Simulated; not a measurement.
**Phonon-limited resistivity of TiCuAg in the AlB2 type**

How good a conductor is TiCuAg in the AlB2 type when only phonons scatter, and how much computing does the answer need?

Program: an electronic-structure code. Level of theory: DFT PBEsol, scalar-relativistic, plane waves, PAW. Results are calculated unless marked as measured.

Report form: the programs' logs are mostly left out.

The structure was built from a prototype and need not be the compound's stable phase.

**1. The starting structure**

Symmetry: P-6m2, No. 187, hexagonal system. The conventional cell has a = 3.712 Å, b = 3.712 Å, c = 3.898 Å, α = 90.00°, β = 90.00°, γ = 120.00°. Nearest to Ti lie 6 Ag at 2.90 Å and 6 Cu at 2.90 Å. Nearest to Cu lie 3 Ag at 2.14 Å and 6 Ti at 2.90 Å. Nearest to Ag lie 3 Cu at 2.14 Å and 6 Ti at 2.90 Å. Farther neighbours are not listed.

**2. Rough relaxation**

The start is far from rest, so a relaxation with loose thresholds does the first part.

input.yaml

```yaml
crystal:
  lattice:
    - [3.71224, 0.0, 0.0]
    - [-1.85612, 3.2149, 0.0]
    - [0.0, 0.0, 3.89786]
  atoms:
    - { symbol: Ti, position: [0.0, 0.0, 0.0] }
    - { symbol: Cu, position: [0.33333333, 0.66666667, 0.5] }
    - { symbol: Ag, position: [0.66666667, 0.33333333, 0.5] }
kpoints:
  mp_grid: { grid: [6, 6, 6] }
hamiltonian:
  xc: pbesol
scf:
  occupations: { method: gaussian, width: 0.1 }
output:
  forces: true
  stress: true
  eigenvalues: true
relax:
  adjacent_minimum: "off"
  f_tol: 0.05
  max_steps: 80
  cell: { stress_tol: 0.5 }
```

Launch:

```
dft run input.yaml --threads 4 --pin off --max-ram 10240MiB --backend cpu --events-out ev --progress --plain --runs-dir out
```

It took 20 s on 4 threads of Arm Neoverse V1, shared host; peak memory 0.45 GiB.

Relaxation path:

```csv
step,energy less that of the first step (eV),largest force component (eV/Å),pressure (GPa),volume (Å³)
1,0.0000,0.0000,24.47,46.52
2,-0.9700,0.0000,7.02,49.58
3,-1.4601,0.0000,2.51,49.46
4,-1.8540,0.0000,0.42,48.60
5,-2.1867,0.0000,-0.11,47.28
6,-2.4742,0.0000,0.17,45.72
7,-2.7241,0.0000,0.99,44.07
8,-2.8013,0.0000,-5.53,44.66
9,-2.8266,0.0000,0.46,43.13
10*,-2.9000,0.0000,3.49,43.13
11,-2.9167,0.0000,1.00,43.80
12,-2.9192,0.0000,0.32,43.99
13,-2.9194,0.0000,0.00,44.09
14*,-2.9197,0.0000,0.00,44.09
```

Relaxation steps marked * repeat the geometry before them on a plane-wave basis chosen anew for their cell, so energy and pressure can jump there.

The run keeps the 12 symmetry operations that it works with, so distortions that break them were not tested.

```csv
cell as run,before,after,change
a (Å),3.712,4.394,+18.4 %
b (Å),3.712,4.394,+18.4 %
c (Å),3.898,2.637,-32.3 %
volume (Å³/atom),15.51,14.70,-5.2 %
```

The relaxed structure:

```xyz
3
Lattice="4.3940 0.0000 0.0000 -2.1970 3.8053 0.0000 0.0000 0.0000 2.6371" Properties=species:S:1:pos:R:3 pbc="T T T"
Ti    0.0000    0.0000    0.0000
Cu    0.0000    2.5369    1.3185
Ag    2.1970    1.2684    1.3185
```

Numbers from this step:

- pressure: -0.001411 GPa
- volume per atom: 14.70 Å³
- metallic on mesh: yes
- gap on the k-mesh: 0 eV

The largest force is now zero by symmetry and the largest stress component 0.014 GPa.

**3. Relaxing cell and atoms**

The structure is brought to rest under this functional.

input.yaml, the sections that differ from step 2:

```yaml
crystal:
  lattice:
    - [4.3939552304, 0.0, 0.0]
    - [-2.1969776152, 3.8052768526, 0.0]
    - [0.0, 0.0, 2.6370757431]
  atoms:
    - { symbol: Ti, position: [0.0, 0.0, 0.0] }
    - { symbol: Cu, position: [0.3333333333, 0.6666666667, 0.5] }
    - { symbol: Ag, position: [0.6666666667, 0.3333333333, 0.5] }
kpoints:
  mp_grid: { grid: [9, 9, 12] }
relax:
  adjacent_minimum: "off"
  f_tol: 0.005
  max_steps: 80
  cell: { stress_tol: 0.05 }
# hamiltonian, scf, output: as in step 2
```

Wall time 17 s (4 threads); peak memory 0.51 GiB; 65 s of CPU time.

Step by step:

```csv
step,energy less that of the first step (eV),largest force component (eV/Å),pressure (GPa),volume (Å³)
1,0.0000,0.0000,-0.29,44.09
2,-0.0010,0.0000,0.04,43.98
3,-0.0010,0.0000,-0.04,44.00
4,-0.0010,0.0000,0.00,43.99
5,-0.0010,0.0000,0.00,43.99
```

The log counts 1 steps on a newly chosen plane-wave basis, not all of them marked here; energy and pressure can jump at such steps.

```csv
"conventional cell, symmetrised",before,after,change
a (Å),4.394,4.400,+0.1 %
b (Å),4.394,4.400,+0.1 %
c (Å),2.637,2.623,-0.5 %
volume (Å³/atom),14.70,14.66,-0.2 %
```

Final coordinates:

```cif
data_structure
_symmetry_space_group_name_H-M 'P 1'
_symmetry_Int_Tables_number 1
_cell_length_a 4.4004
_cell_length_b 4.4004
_cell_length_c 2.6233
_cell_angle_alpha 90.000
_cell_angle_beta 90.000
_cell_angle_gamma 120.000
_cell_volume 43.99
loop_
_atom_site_label
_atom_site_type_symbol
_atom_site_fract_x
_atom_site_fract_y
_atom_site_fract_z
_atom_site_occupancy
Ti1 Ti 0.00000 0.00000 0.00000 1
Cu2 Cu 0.33333 0.66667 0.50000 1
Ag3 Ag 0.66667 0.33333 0.50000 1
```

This step gave:

- pressure: 0.004117 GPa
- volume per atom: 14.66 Å³

The largest force is now zero by symmetry and the largest stress component 0.0072 GPa.

**4. Relaxing tightly for phonons**

No force is left; the cell is relaxed once more with another smearing and tight thresholds.

input.yaml, the sections that differ from step 3:

```yaml
crystal:
  lattice:
    - [4.4003789749, 0.0, 0.0]
    - [-2.2001894874, 3.8108399785, 0.0]
    - [0.0, 0.0, 2.6232894543]
  atoms:
    - { symbol: Ti, position: [0.0, 0.0, 0.0] }
    - { symbol: Cu, position: [0.3333333333, 0.6666666667, 0.5] }
    - { symbol: Ag, position: [0.6666666667, 0.3333333333, 0.5] }
scf:
  occupations: { method: methfessel_paxton, width: 0.2 }
relax:
  adjacent_minimum: "off"
  f_tol: 0.001
  max_steps: 60
  cell: { stress_tol: 0.01 }
# kpoints, hamiltonian, output: as in step 3
```

Run time: 13 s. Hardware: 4 threads; peak memory 0.51 GiB; 49 s of CPU time.

Little changed from the start: no atom moved by 0.005 Å and no cell edge by 0.1 %.

This step gave:

```
pressure : -0.003249 GPa
```

The largest force is now zero by symmetry and the largest stress component 0.0042 GPa, small enough for phonons.

**5. Phonons: q 2×2×2, k 4×4×6**

Couplings are defined for a stable lattice alone, so phonons come first.

input.yaml

```yaml
crystal:
  lattice:
    - [4.400927169, 0.0, 0.0]
    - [-2.2004635845, 3.8113147286, 0.0]
    - [0.0, 0.0, 2.6222753866]
  atoms:
    - { symbol: Ti, position: [0.0, 0.0, 0.0] }
    - { symbol: Cu, position: [0.3333333333, 0.6666666667, 0.5] }
    - { symbol: Ag, position: [0.6666666667, 0.3333333333, 0.5] }
kpoints:
  mp_grid: { grid: [4, 4, 6] }
hamiltonian:
  xc: pbesol
scf:
  occupations: { method: methfessel_paxton, width: 0.2 }
output:
  eigenvalues: true
phonons:
  method: dfpt
  qmesh: [2, 2, 2]
  temperatures: { t_max: 1000, t_step: 50 }
  qpath:
    path:
      - [[0.0, 0.0, 0.0], [0.5, 0.0, 0.0], [0.33333333, 0.33333333, 0.0], [0.0, 0.0, 0.0], [0.0, 0.0, 0.5], [0.5, 0.0, 0.5], [0.33333333, 0.33333333, 0.5], [0.0, 0.0, 0.5]]
      - [[0.5, 0.0, 0.5], [0.5, 0.0, 0.0]]
      - [[0.33333333, 0.33333333, 0.5], [0.33333333, 0.33333333, 0.0]]
    npoints: 10
```

Elapsed: 37 s, on 4 threads; peak memory 0.59 GiB.

Numbers from this step:

| Property | Result |
| --- | --- |
| share of imaginary modes in the plain interpolation between solved wavevectors | 0.1046 |
| highest frequency, solved or plainly interpolated | 250 cm⁻¹ |

Solved on the 2×2×2 mesh alone; all other wavevectors are interpolated. Phonon branches along the path, in cm⁻¹:

```csv
point,branch 1,branch 2,branch 3,branch 4,branch 5,branch 6,branch 7,branch 8,branch 9
Γ,0,0,0,54,164,188,188,221,221
halfway,23,56,57,102,148,164,172,221,233
M,50,56,81,126,129,161,178,201,241
halfway,54,57,85,122,122,156,188,206,236
K,57,60,93,110,117,155,202,208,228
halfway,28,58,62,115,143,161,169,224,232
Γ,0,0,0,54,164,188,188,221,221
halfway,-82,-82,97,124,124,139,184,219,219
A,-162,-162,89,89,120,150,217,217,242
halfway,-133,-132,85,111,153,186,212,219,245
L,-99,-93,81,139,156,197,221,237,249
halfway,-94,-88,82,144,158,193,220,243,250
H,-88,-82,83,150,158,188,220,249,250
halfway,-125,-123,84,118,154,197,209,222,246
A,-162,-162,89,89,120,150,217,217,242
jump to L,-99,-93,81,139,156,197,221,237,249
halfway,58,60,115,120,147,182,192,203,228
M,50,56,81,126,129,161,178,201,241
jump to H,-88,-82,83,150,158,188,220,249,250
halfway,61,85,87,123,177,184,190,195,228
K,57,60,93,110,117,155,202,208,228
```

Lowest modes at the softest wavevector of the mesh. Modes at q = (0.000, 0.000, 0.500), with each element's share of the kinetic energy (negative means imaginary):

```csv
mode,frequency (cm⁻¹),Ti %,Cu %,Ag %
1,-161.7,100,0,0
2,-161.7,100,0,0
3,88.9,0,34,66
4,88.9,0,34,66
5,119.9,100,0,0
6,149.5,0,100,0
```

Displacements in mode 2 (-161.7 cm⁻¹), the largest set to 1, in the home cell:
```
Ti1 -0.43  1.00  0.00
Cu2  0.00  0.00  0.00
Ag3  0.00  0.00  0.00
```

Displacements in mode 6 (149.5 cm⁻¹), the largest set to 1, in the home cell:
```
Ti1  0.00  0.00  0.00
Cu2  0.00  0.00  1.00
Ag3  0.00  0.00 -0.01
```

Among the solved wavevectors the lowest mode, translations apart, is -162 cm⁻¹, imaginary.

**6. Phonons: q 3×3×3, k 6×6×9**

An imaginary mode on so few k-points may come from the sampling, so the phonons are repeated with another q and k mesh.

Changes to input.yaml since step 5:

```diff
@@ -10,3 +10,3 @@
 kpoints:
-  mp_grid: { grid: [4, 4, 6] }
+  mp_grid: { grid: [6, 6, 9] }
 hamiltonian:
@@ -19,3 +19,3 @@
   method: dfpt
-  qmesh: [2, 2, 2]
+  qmesh: [3, 3, 3]
   temperatures: { t_max: 1000, t_step: 50 }
```

Run time: 3.3 min. Hardware: 4 threads; peak memory 1 GiB.

This step gave:

| Quantity | Value |
| --- | --- |
| zero point energy | 0.09049 eV/cell |
| share of imaginary modes in the plain interpolation between solved wavevectors | 0 |
| highest frequency, solved or plainly interpolated | 257.6 cm⁻¹ |
| Debye temperature (second moment) | 319 K |

Solved on the 3×3×3 mesh alone; all other wavevectors are interpolated. Phonon branches along the path, in cm⁻¹:

```csv
point,branch 1,branch 2,branch 3,branch 4,branch 5,branch 6,branch 7,branch 8,branch 9
Γ,0,0,0,57,170,214,214,224,224
halfway,40,56,58,106,159,182,187,226,239
M,53,65,86,139,149,164,190,202,247
halfway,58,65,89,128,148,161,200,211,242
K,64,66,98,113,147,158,213,218,232
halfway,46,58,61,120,156,178,180,231,236
Γ,0,0,0,57,170,214,214,224,224
halfway,58,58,119,169,187,210,210,221,221
A,88,88,154,198,202,202,219,219,245
halfway,85,110,141,182,188,196,216,221,253
L,83,130,136,177,185,186,218,224,256
halfway,87,136,144,175,187,192,203,234,257
H,90,141,154,175,189,191,198,238,258
halfway,86,116,139,179,188,196,210,226,254
A,88,88,154,198,202,202,219,219,245
jump to L,83,130,136,177,185,186,218,224,256
halfway,85,108,133,158,172,175,207,208,235
M,53,65,86,139,149,164,190,202,247
jump to H,90,141,154,175,189,191,198,238,258
halfway,93,110,135,150,172,185,208,217,234
K,64,66,98,113,147,158,213,218,232
```

Lowest modes at the softest wavevector of the mesh. Modes at q = (0.333, 0.000, 0.000), with each element's share of the kinetic energy:

```csv
mode,frequency (cm⁻¹),Ti %,Cu %,Ag %
1,48.1,11,35,54
2,60.3,1,59,40
3,70.9,15,27,58
4,130.2,11,20,69
5,153.7,88,6,6
6,174.4,64,35,1
```

Displacements in mode 1 (48.1 cm⁻¹), the largest set to 1, in the home cell (x, y, z of the real part, then of the imaginary part):
```
Ti1  0.00  0.00  0.64  0.00  0.00  0.10
Cu2  0.00  0.00  0.95  0.00  0.00  0.31
Ag3  0.00  0.00 -0.41  0.00  0.00  0.87
```

Displacements in mode 5 (153.7 cm⁻¹), the largest set to 1, in the home cell (x, y, z of the real part, then of the imaginary part):
```
Ti1  0.00  0.00  1.00  0.00  0.00 -0.02
Cu2  0.00  0.00 -0.21  0.00  0.00 -0.09
Ag3  0.00  0.00  0.01  0.00  0.00 -0.17
```

Among the solved wavevectors the lowest mode, translations apart, is 48.1 cm⁻¹, so these are real on this k mesh. This mesh lacks the wavevector at which the coarser one was unstable.

[end of part 1 of 2]

[Logs are printed without paths, hosts, clocks, repeated set-up lines and the standing remarks that a program may print on its own settings, such as how far it seeks lower states.]

[Hosts, paths, dates, database ids (printed as entryN), source tags and the programs' standing remarks are cut or masked in the printed files.]
